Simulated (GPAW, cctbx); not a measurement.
## Bonding in Ca2Cu2Rh as X-rays see it

Question: by how much does bonding change the X-ray structure factors of Ca2Cu2Rh, how firmly does DFT give the change, and what does a routine refinement make of it?

The start was made by putting kin elements into a known structure type; the compound need not exist, or be stable, in this form. All numbers below are calculated.

## Step 1: Find the equilibrium geometry

The density hangs on the geometry, so cell and atoms are relaxed first, with the symmetry held. The cutoff is set higher than for the density because stress converges slowly with plane waves.

Settings: GPAW 26.7.0, PBE, 570 eV, 5×5×5 k-points, Fermi–Dirac width 0.1 eV, BFGS to 0.03 eV/Å.

```text
cell
1.0
     4.189000000    0.000000000    0.000000000
     0.000000000    5.285000000    0.000000000
    -2.094500000   -2.642500000    4.424500000
Rh Cu Ca
1 2 2
Direct
0.000000000 0.000000000 0.000000000
0.500000000 0.245900000 0.000000000
0.500000000 0.754100000 0.000000000
0.194000000 0.694000000 0.388000000
0.806000000 0.306000000 0.612000000
```

```console
$ OMP_NUM_THREADS=1 mpirun -n 4 gpaw python run.py > gpaw.log
```

```text
BFGS:    0      -19.929394        0.955191
BFGS:    1      -19.951280        0.865724
BFGS:    2      -20.035706        0.275289
BFGS:    3      -20.039457        0.207103
...
BFGS:   16      -20.090118        0.053943
BFGS:   17      -20.091332        0.052266
BFGS:   18      -20.091929        0.025503
cell  4.4960 5.0723 5.5834  117.02 113.74 90.00
volume 101.190 A^3, largest force 0.007 eV/A, largest stress 0.20 GPa
```

After 18 steps the volume has changed by +3.3 % and the energy by -0.163 eV; the largest stress left is 0.20 GPa. It took 3.7 min on 4 cores of Intel(R) Xeon(R) Platinum 8488C (Sapphire Rapids) (shared host), peak memory 1.4 GiB.

Relaxed structure: Immm (no. 71), a = 4.4960 Å, b = 5.0723 Å, c = 8.8743 Å, α = 90.00°, β = 90.00°, γ = 90.00°.

```
atom  mult.    x       y       z
 Rh1      2    0       0       0
 Cu1      4  1/2  0.2527       0
 Ca1      4    0     1/2  0.1931
```

## Step 2: The all-electron density

X-rays see the whole electron density, so the PAW density is rebuilt with its core regions. Subtracting spherical free atoms from the same code cancels the cores and leaves the deformation density Δρ, the part due to bonding.

Settings: PBE, 450 eV, 6×6×6 k-points, Fermi–Dirac width 0.1 eV; primitive cell of 5 atoms.

```console
$ OMP_NUM_THREADS=1 mpirun -n 4 gpaw python run.py > gpaw.log
```

```text
|iter:   1|       0s |  -23.249304 | +0.41 |       |
|iter:   2|       1s |  -21.271747 | -0.58 | -0.99 |
|iter:   3|       3s |  -20.154544 | -1.22 | -1.16 |
...
|iter:   9|      12s |  -19.929369c| -5.18 | -3.31 |
|iter:  10|      14s |  -19.929367c| -6.47 | -4.00 |
|iter:  11|      15s |  -19.929367c| -7.48c| -4.61c|
```

```text
gpts.py:43: UserWarning: Initial realspace grid (24,25,28) inconsistent with symmetries.
gpts.py:43: UserWarning: Initial realspace grid (24,25,28) inconsistent with symmetries.
gpts.py:43: UserWarning: Initial realspace grid (24,25,28) inconsistent with symmetries.
gpts.py:43: UserWarning: Initial realspace grid (24,25,28) inconsistent with symmetries.
gpts.py:70: UserWarning: Using symmetrized grid: (28,28,28).
gpts.py:70: UserWarning: Using symmetrized grid: (28,28,28).
gpts.py:70: UserWarning: Using symmetrized grid: (28,28,28).
gpts.py:70: UserWarning: Using symmetrized grid: (28,28,28).
grid (56, 56, 56)  electrons 143.000  moved by bonding 1.042 e
deformation density beyond 0.5 A of the nuclei: max 0.075, min -0.283 e/A^3
atom        x       y       z   Voronoi charge  moment
Rh1    0.0000  0.0000  0.0000     -0.209       0.00
Cu2    0.5000  0.2527  0.0000     -0.018       0.00
Cu3    0.5000  0.7473  0.0000     -0.018       0.00
Ca4    0.1931  0.6931  0.3863      0.122       0.00
Ca5    0.8069  0.3069  0.6137      0.122       0.00
mean inner potential of superposed free atoms 18.384 V
total magnetic moment 0.000 muB
```

Deformation density in a plane through the shortest contact of the Cu atom at the origin, in 0.01 e/Å³ (clipped at ±99); x from -1.6 to 4.1 Å, y from 2.4 down to -2.4 Å:

```text
  .   . -15   2   4   2   0  -2  -2   0   2   4   2 -15   .   .
  .   . -23   0   4   2   0  -2  -2   0   2   4   0 -23   .   .
 -9  -2  -9   0   4   3   1   0   0   1   3   4   0  -9  -2  -9
  2   1   3   5   4   3   2   2   2   2   3   4   5   3   1   2
  5   5   4   1  -3  -2   2   3   3   2  -2  -3   1   4   5   5
  2   4   0 -12   . -15  -4   4   4  -4 -15   . -12   0   4   2
  1   4  -3 -21   .   .  -8   5   5  -8   .   . -21  -3   4   1
  2   4   0 -12   . -15  -4   4   4  -4 -15   . -12   0   4   2
  5   5   4   1  -3  -2   2   3   3   2  -2  -3   1   4   5   5
  2   1   3   5   4   3   2   2   2   2   3   4   5   3   1   2
 -9  -2  -9   0   4   3   1   0   0   1   3   4   0  -9  -2  -9
  .   . -23   0   4   2   0  -2  -2   0   2   4   0 -23   .   .
  .   . -15   2   4   2   0  -2  -2   0   2   4   2 -15   .   .
```

Atoms in or within 0.15 Å of the plane: Rh (-1.3, 2.2), Rh (3.8, 2.2), Rh (-1.3, -2.2), Rh (3.8, -2.2), Cu (0.0, 0.0), Cu (2.5, 0.0) Å. Dots mark points within about 0.45 Å of a nucleus; large values next to them are atomic features.

Rh gains most (-0.21 e) and Ca loses most (+0.12 e), as electronegativity suggests. Along the shortest contact from the Cu atom at the map's origin, Cu–Cu at 2.51 Å, Δρ is +0.06 e/Å³ at the midpoint: a modest build-up. At the midpoints of other shortest contacts it is +0.05 (Rh–Cu, 2.59 Å), 0.00 (Cu–Ca, 3.01 Å) and +0.02 (Rh–Ca, 3.06 Å) e/Å³. Point values carry grid noise of about 0.01 e/Å³. The run needed 11 iterations, 23 s.

## Step 3: Structure factors

The Fourier components of Δρ, added to those of the free atoms, give the static X-ray structure factors; the Mott–Bethe relation turns them into the Fourier components V of the potential that fast electrons feel.

```text
static structure factors of the conventional cell: F in electrons, V (Mott-Bethe) in volts
   h  k  l      d  |F| table  |F| free   |F| DFT   change   |V| free  |V| DFT  change %
   0  0  2  4.4371   137.925   137.536   137.835    0.299     3.584    3.451     -3.7
   0  1  1  4.4037    56.767    56.669    56.778    0.109     1.473    1.425     -3.3
   1  0  1  4.0106     0.990     0.733     0.165   -0.568     0.989    0.782    -20.9
   1  1  0  3.3645    16.885    16.710    16.532   -0.178     1.208    1.163     -3.8
   1  1  2  2.6810   119.743   119.624   119.621   -0.003     5.339    5.340      0.0
   0  1  3  2.5553   121.702   121.599   121.333   -0.266     5.421    5.460      0.7
   0  2  0  2.5362    35.509    35.976    36.617    0.641     2.636    2.542     -3.5
   1  0  3  2.4712    71.931    71.449    71.223   -0.226     3.430    3.462      0.9
   2  0  0  2.2480   215.222   214.475   213.783   -0.692     8.186    8.265      1.0
   0  0  4  2.2186   167.359   166.609   165.365   -1.244     5.649    5.788      2.5
   0  2  2  2.2019    62.040    61.485    61.408   -0.077     2.731    2.739      0.3
   1  2  1  2.1435   176.328   175.578   174.448   -1.130     6.070    6.188      1.9
   2  0  2  2.0053   114.272   113.529   112.378   -1.151     2.919    3.023      3.6
   2  1  1  2.0022    46.919    46.854    46.626   -0.228     1.196    1.216      1.7
```

The largest X-ray change is -1.24 e on 004, 0.7 % of |F|. For electrons V goes as (Z − F)/g², and among components above 0.1 V the largest relative change is this: |V| of 101 moves by -20.9 % (0.99 to 0.78 V) against -77.5 % in |F|. The last three rows still change by up to 1.15 e; the table stops while the angles are still low. The tabulated Hartree–Fock atoms differ from the free DFT atoms by up to 0.75 e, so the choice of reference atom matters too.

## Step 4: Convergence

Cutoff and k-mesh: one is changed at a time, to find what the result needs.

```
         run  ΔF 004 (e)  ΔF 121 (e)  ΔF 200 (e)  q(Rh) (e)  moved (e)   time
450 eV 6×6×6      -1.244      -1.130      -0.692     -0.209      1.042   23 s
250 eV 6×6×6      -1.273      -1.164      -0.742     -0.209      1.054   14 s
350 eV 6×6×6      -1.259      -1.146      -0.713     -0.207      1.065   16 s
750 eV 6×6×6      -1.242      -1.126      -0.692     -0.209      1.041   46 s
450 eV 2×2×2      -1.113      -1.049      -0.753     -0.221      1.029  9.1 s
450 eV 3×3×3      -1.163      -1.114      -0.844     -0.213      1.043   10 s
```

Within 0.02 e of the base on all three: 750 eV 6×6×6. The largest error, 0.152 e, comes with 450 eV 3×3×3. Times are from shared hosts.

## Step 5: Refining ordinary atoms against data with bonding

Routine crystallography fits spherical atoms. To see the bias, intensities are simulated from tabulated atoms plus the DFT change ΔF, so that bonding alone can misfit (6596 reflections of the full sphere, merged to the counts below, to 0.4 Å, 1.5 % proportional noise plus counting noise, assumed isotropic U as listed, Δρ smeared by the mean U) and refined with cctbx over different ranges.

| range | data | R1 | GooF | U Rh1 (true 0.0056) | U Cu1 (true 0.0065) | U Ca1 (true 0.0074) | largest shift (Å) | Δρ max, min (e/Å³) |
| --- | --- | --- | --- | --- | --- | --- | --- | --- |
| all data | 962 | 0.0062 | 0.95 | 0.0056 | 0.0065 | 0.0074 | 0.0001 | 0.39, -0.39 |
| low resolution, d > 0.84 | 121 | 0.0046 | 1.04 | 0.0054 | 0.0064 | 0.0073 | 0.0003 | 0.19, -0.15 |
| high order, d < 0.75 | 797 | 0.0070 | 0.93 | 0.0056 | 0.0065 | 0.0074 | 0.0001 | 0.35, -0.30 |
| occupancies free, d > 0.7 | 199 | 0.0044 | 0.95 | 0.0056 | 0.0063 | 0.0075 | 0.0001 | 0.26, -0.14 |

With all data GooF is 0.95, so at this noise the bonding hardly shows; the top residual peak lies 1.82 Å from Cu and 1.82 Å from Cu. No U is off by more than 3 s.u. at low resolution. With Rh1 held at 1 and the scale free, the other occupancies refine to Cu1 0.995(0.001) and Ca1 1.001(0.002), on sites that are all full: they absorb part of the misfit, and only ratios to the fixed site mean anything.

## Step 6: Answer

Bonding moves 1.04 e in the primitive cell of Ca2Cu2Rh and changes the structure factors of the conventional cell in the table above by at most 1.24 e (004, 0.7 %), and among reflections above 2 % of the strongest by up to 1.8 % (020). The shortest bond, Cu–Cu, has Δρ = +0.06 e/Å³ at its midpoint. Within 0.02 e of the base on all three: 750 eV 6×6×6. The largest error, 0.152 e, comes with 450 eV 3×3×3. With all data GooF is 0.95, so at this noise the bonding hardly shows. Limits: static density, frozen cores, no spin–orbit coupling.

[Outputs are excerpts: Python notices, other lines and further rows are left out; steps that failed or that the build refused (PBEsol, TPSS) are not shown.]

[Logs are printed without paths, hosts, clocks, repeated set-up lines and the standing remarks that a program may print on its own settings, such as how far it seeks lower states.]
